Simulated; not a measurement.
# Tunnelling through an 8 Å film of hypothetical KRbLi₂S₂ along the (001) normal: conducting share of the surface zone and resistance-area product

## Problem

The resistance-area product of a tunnel barrier sets the current a junction can pass. The part of the surface zone that carries this current decides which electrode states matter. Both depend on how quickly the evanescent states of the barrier die out as the parallel momentum grows.

The barrier here is KRbLi₂S₂, a hypothetical compound made by putting Rb for half of the K in the layered tetragonal structure of KLiS. It was relaxed in the computer but not tested for stability, and it serves as a test of the model. The current runs along the normal of (001), across the layers. The energy lies near mid-gap, where the slowest evanescent state sits at the centre of the surface zone.

| quantity | symbol | value | unit | origin |
| --- | --- | --- | --- | --- |
| energy above the valence edge | $E$ | 1.500 | eV | computed [1] |
| decay constant at zero parallel momentum | $\kappa_0$ | 0.2527 | 1/Å | computed [1] |
| step of the mesh along the first reciprocal vector | $q_1$ | 0.1481 | 1/Å | computed [1] |
| decay constant one step along it | $\kappa_1$ | 0.2816 | 1/Å | computed [1] |
| step along the second reciprocal vector | $q_2$ | 0.1481 | 1/Å | computed [1] |
| decay constant one step along it | $\kappa_2$ | 0.2816 | 1/Å | computed [1] |
| area of the surface cell | $A$ | 18.00 | Å² | computed [1] |
| film thickness | $d$ | 8 | Å | chosen condition |

[1] Computed: unnamed code, LDA DFT, plane waves, PAW files; complex bands by layer matching along the plane's normal.

Constants: $G_0$ = 7.7481×10⁻⁵ S.

1. Derive the conductance per area of a film whose decay constant grows quadratically about the zone centre, and find the stiffness of that growth.
2. What share of the surface zone carries the current, and how does it compare with a vacuum-like barrier?
3. What resistance-area product follows if every parallel momentum is fed with unit weight?
4. Does the quadratic law survive a sum over the whole computed map of decay constants?

## Growth of the decay with parallel momentum

For a parabolic band with its edge at $E_c$, a state inside the gap obeys

$$E=E_c+\frac{\hbar^2k^2}{2m_\parallel}-\frac{\hbar^2\kappa^2}{2m_\perp}.$$

Solved for the decay constant at fixed energy, this gives

$$\kappa^2=\kappa_0^2+c\,k^2,\qquad c=\frac{m_\perp}{m_\parallel},\qquad \kappa_0^2=\frac{2m_\perp(E_c-E)}{\hbar^2}.$$

In vacuum the masses are equal and $c=1$. Near mid-gap a real band is no longer parabolic, but a smooth minimum still permits the expansion

$$\kappa^2=\kappa_0^2+c_1k_1^2+c_2k_2^2.$$

The first approximation is to use it at all $k$. The stiffness is taken from the computed decay one mesh step away from the centre:

$$c_1=\frac{\kappa_1^2-\kappa_0^2}{q_1^2}=\frac{0.2816^2-0.2527^2}{0.1481^2}=0.704.$$

The fourfold axis makes the second direction equivalent, so $c_2=0.704$. The decay grows more slowly than in vacuum.

## From one decay constant to a conductance

The second approximation is to give each parallel momentum one channel with transmission $\exp(-2\kappa d)$ and unit prefactor. Landauer's formula then reads

$$\frac{G}{A}=G_0\int\frac{d^2k}{(2\pi)^2}\,e^{-2\kappa(k)d},\qquad G_0=\frac{2e^2}{h}.$$

With $\rho^2=c_1k_1^2+c_2k_2^2$ the area element becomes $\rho\,d\rho\,d\varphi/\sqrt{c_1c_2}$, and the angle gives $2\pi$. The third approximation extends the integral beyond the zone to infinity. Since $\rho\,d\rho=\kappa\,d\kappa$,

$$\int_0^\infty\rho\,e^{-2d\sqrt{\kappa_0^2+\rho^2}}\,d\rho=\int_{\kappa_0}^\infty\kappa\,e^{-2\kappa d}\,d\kappa=\frac{\kappa_0}{2d}\left(1+\frac{1}{2\kappa_0d}\right)e^{-2\kappa_0d}.$$

The conductance therefore splits into a number of effective channels per area and the transmission at the centre:

$$\frac{G}{A}=G_0\,n_{ch}\,T_0,\qquad n_{ch}=\frac{\kappa_0\left(1+\frac{1}{2\kappa_0d}\right)}{4\pi d\sqrt{c_1c_2}},\qquad T_0=e^{-2\kappa_0d}.$$

For small $k$, $\kappa\approx\kappa_0+ck^2/2\kappa_0$. The transmission falls to $1/e$ of its central value at the radius $\sqrt{\kappa_0/(cd)}$, so the conducting spot shrinks as the film thickens.

## The conducting share of the zone

The channel density is

$$n_{ch}=\frac{0.2527\left(1+\frac{1}{2\times0.2527\times8}\right)}{4\pi\times8\times\sqrt{0.704\times0.704}}=0.004454\ \text{Å}^{-2}.$$

A completely open zone would hold one channel per surface cell. The share that conducts is thus

$$f=n_{ch}A=0.004454\times18.00=0.0802.$$

Because $f$ varies as $1/\sqrt{c_1c_2}$, a barrier with the same $\kappa_0$ but $c=1$ would have

$$f_{vac}=0.0802\times\sqrt{0.704\times0.704}=0.0565.$$

## The resistance-area product

At the zone centre

$$T_0=\exp(-2\times0.2527\times8)=0.0175.$$

With $1\ \text{Å}^{-2}=10^{20}\ \text{m}^{-2}$,

$$\frac{G}{A}=7.7481\times10^{-5}\times0.004454\times10^{20}\times0.0175=6.04\times10^{11}\ \text{S/m}^2.$$

With $1\ \text{m}^2=10^{12}\ \text{µm}^2$,

$$RA=\frac{10^{12}}{6.04\times10^{11}}=1.66\ \Omega\,\text{µm}^2.$$

## The sum over the computed map

The quadratic law can be replaced by the slowest decay constant computed at each point of a 10 × 10 mesh over the zone. Each point receives the weight $\exp[-2(\kappa-\kappa_0)d]$.

The slowest values on the 10 × 10 mesh of the surface zone, with the number of points that hold each (computed: unnamed code, LDA DFT, plane waves, PAW files; complex bands by layer matching along the plane's normal):

| κ (1/Å) | points | points × exp[−2(κ − κ₀)d] |
| --- | --- | --- |
| 0.2527 | 1 | 1.000 |
| 0.2816 | 4 | 2.519 |
| 0.3025 | 4 | 1.803 |
| 0.3395 | 1 | 0.2494 |
| 0.3451 | 4 | 0.9120 |
| 0.3458 | 4 | 0.9019 |
| 0.3557 | 4 | 0.7697 |
| 0.3576 | 8 | 1.493 |
| 0.3608 | 8 | 1.419 |
| all others | 62 | 5.012 |

Adding the last column and dividing by the 100 points gives $f_{ref}=0.161$. The corresponding conductance per area is $G_0T_0f_{ref}/A$.

| quantity | by hand | reference | unit | hand value less reference |
| --- | --- | --- | --- | --- |
| share of the zone that conducts; reference: sum over the computed map | 0.0802 | 0.161 (a) | – | −0.0808 (−50 %) |
| conductance per area | 6.04×10¹¹ | 1.21×10¹² (a) | S/m² | −6.06×10¹¹ (−50 %) |

(a) Full calculation, as in [1].

The simple formula gives half of the full sum. The two rows are a single test, because both conductances contain the same $T_0$.

The table shows where the missing current flows. The first three groups, nine points in all, contribute about 5.3 to the column. The other 91 points contribute about 11, while the entire estimate amounts to only 8.0 on this scale. The points outside the central block of nine alone outweigh it.

The value 0.3395 1/Å, held by one point, confirms that the quadratic growth is cut off. On this mesh the fourfold symmetry leaves only the centre and the corner of the zone without partners, so this value belongs to the corner. The quadratic law would make the decay constant there more than twice as large. Other evanescent branches have taken over. The full map shows a second region of slow decay around the corner, and this region carries most of the missing current.

The coarseness of the mesh does not explain the factor of two. The radius of the spot is about 0.2 1/Å, more than one mesh step, and an even mesh sums a smooth peak of that width closely.

For this 8 Å film the quadratic law therefore does not survive the sum over the whole zone, although it describes the central spot. The map puts about 16 % of the zone to work and lowers the resistance-area product to about 0.8 Ω µm². The formula improves for thicker films, since the weights of the far points fall exponentially with $d$ and the share of the spot only about as $1/d$.

Real electrodes would change both results. They feed each parallel momentum according to their Fermi surfaces and the symmetry of their states, so the unit prefactor sets a scale and not a bound.

## The input that limits the accuracy

The limiting input is $\kappa_0$, because it stands in the exponent. At fixed stiffness,

$$RA\propto\frac{e^{2\kappa_0d}}{\kappa_0+1/(2d)},\qquad \frac{d\ln RA}{d\kappa_0}=2d-\frac{1}{\kappa_0+1/(2d)}\approx13\ \text{Å}.$$

LDA commonly makes the gap of an ionic sulphide too small by roughly a third, so the true gap would be about half as large again. At fixed mass $\kappa_0$ follows the square root of the distance to the band edge, which at mid-gap scales with the gap. It would then rise by about a fifth, or 0.05 1/Å, and $RA$ would nearly double. This error is as large as that of the quadratic law and has the opposite sign, so the simple estimate may lie closer to a real film than the full LDA sum does, but only by cancellation.

Wall times in the study that this comes from, which may hold more runs than are used here (LDA, KRbLi2S2, 6 atoms, k-mesh 6×6×4, cutoff 420 eV), all on 2 threads of Arm Neoverse V2, shared host:

| run | wall time |
| --- | --- |
| cell relaxation | 18 s |
| SCF and transmission | 19 s |
